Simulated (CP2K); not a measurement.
Beta-propiolactone has these distinct O atoms: O1 (bonded to C) and O5 (bonded to 2 C).

```xyz
9

O     2.3390    0.1002    0.4114
C     1.1583   -0.0611    0.2524
C    -0.0365    0.7084   -0.3100
C    -0.8323   -0.5464    0.0695
O     0.4085   -1.1851    0.5939
H    -0.2730    1.6223    0.2460
H     0.0417    0.9362   -1.3784
H    -1.5674   -0.4373    0.8741
H    -1.2383   -1.1371   -0.7590
```

Their partial O K spectra (CP2K XAS_TDP, all-electron GAPW, PBEh(45%), aug-cc-pVDZ, TDA, GW2X-corrected core level, no relativity) are given in random order, each times the number of alike atoms.

Gaussian full width 0.5 eV, oscillator strength per eV, alike atoms added, rows of zeros left out:

| E (eV) | curve 1 | curve 2 |
| --- | --- | --- |
| 532.00 | 0.000 | 0.001 |
| 532.25 | 0.000 | 0.019 |
| 532.50 | 0.000 | 0.066 |
| 532.75 | 0.000 | 0.058 |
| 533.00 | 0.000 | 0.013 |
| 533.25 | 0.000 | 0.001 |
| 534.50 | 0.004 | 0.000 |
| 534.75 | 0.024 | 0.000 |
| 535.00 | 0.037 | 0.000 |
| 535.25 | 0.040 | 0.000 |
| 535.50 | 0.075 | 0.000 |
| 535.75 | 0.049 | 0.000 |
| 536.00 | 0.008 | 0.000 |
| 536.50 | 0.001 | 0.000 |
| 536.75 | 0.003 | 0.004 |
| 537.00 | 0.003 | 0.013 |
| 537.25 | 0.001 | 0.013 |
| 537.50 | 0.001 | 0.004 |
| 537.75 | 0.003 | 0.001 |
| 538.00 | 0.012 | 0.004 |
| 538.25 | 0.029 | 0.009 |
| 538.50 | 0.034 | 0.009 |
| 538.75 | 0.017 | 0.006 |
| 539.00 | 0.005 | 0.006 |
| 539.25 | 0.007 | 0.008 |
| 539.50 | 0.013 | 0.008 |
| 539.75 | 0.011 | 0.009 |
| 540.00 | 0.005 | 0.010 |
| 540.25 | 0.005 | 0.010 |
| 540.50 | 0.007 | 0.006 |
| 540.75 | 0.006 | 0.005 |
| 541.00 | 0.009 | 0.009 |
| 541.25 | 0.014 | 0.011 |
| 541.50 | 0.012 | 0.009 |
| 541.75 | 0.009 | 0.004 |
| 542.00 | 0.009 | 0.002 |
| 542.25 | 0.009 | 0.005 |
| 542.50 | 0.013 | 0.012 |
| 542.75 | 0.018 | 0.022 |
| 543.00 | 0.008 | 0.037 |
| 543.25 | 0.002 | 0.036 |
| 543.50 | 0.006 | 0.017 |
| 543.75 | 0.015 | 0.004 |
| 544.00 | 0.016 | 0.001 |

Q: Which curve belongs to which atom?

Curve 1: O5 (bonded to 2 C), leading line at 534.94 eV (f = 0.019 an atom), ionisation energy 538.81 eV, term value 3.87 eV. Curve 2: O1 (bonded to C), leading line at 532.60 eV (f = 0.040 an atom), ionisation energy 538.09 eV, term value 5.49 eV. The leading line of an atom is its first one with 35 % of the strongest within 2.5 eV of its lowest line over the strength cut. A line lies at the core ionisation energy, which rises as an atom loses charge to its neighbours or to a π system, less the term value, which is large for a low π* or σ* orbital with weight on that atom.

Measured cost: 12 s on 4 threads of Arm Neoverse V1, shared host (CP2K, core-level spectrum, PBEh(45%), all-electron, C3H4O2, 9 atoms, basis aug-cc-pVDZ).

[Banner, clock and machine lines of the logs are left out without a mark of their own.]

[Logs are printed without paths, hosts, clocks, repeated set-up lines and the standing remarks that a program may print on its own settings, such as how far it seeks lower states.]

[Hosts, paths, dates, database ids (printed as entryN), source tags and the programs' standing remarks are cut or masked in the printed files.]
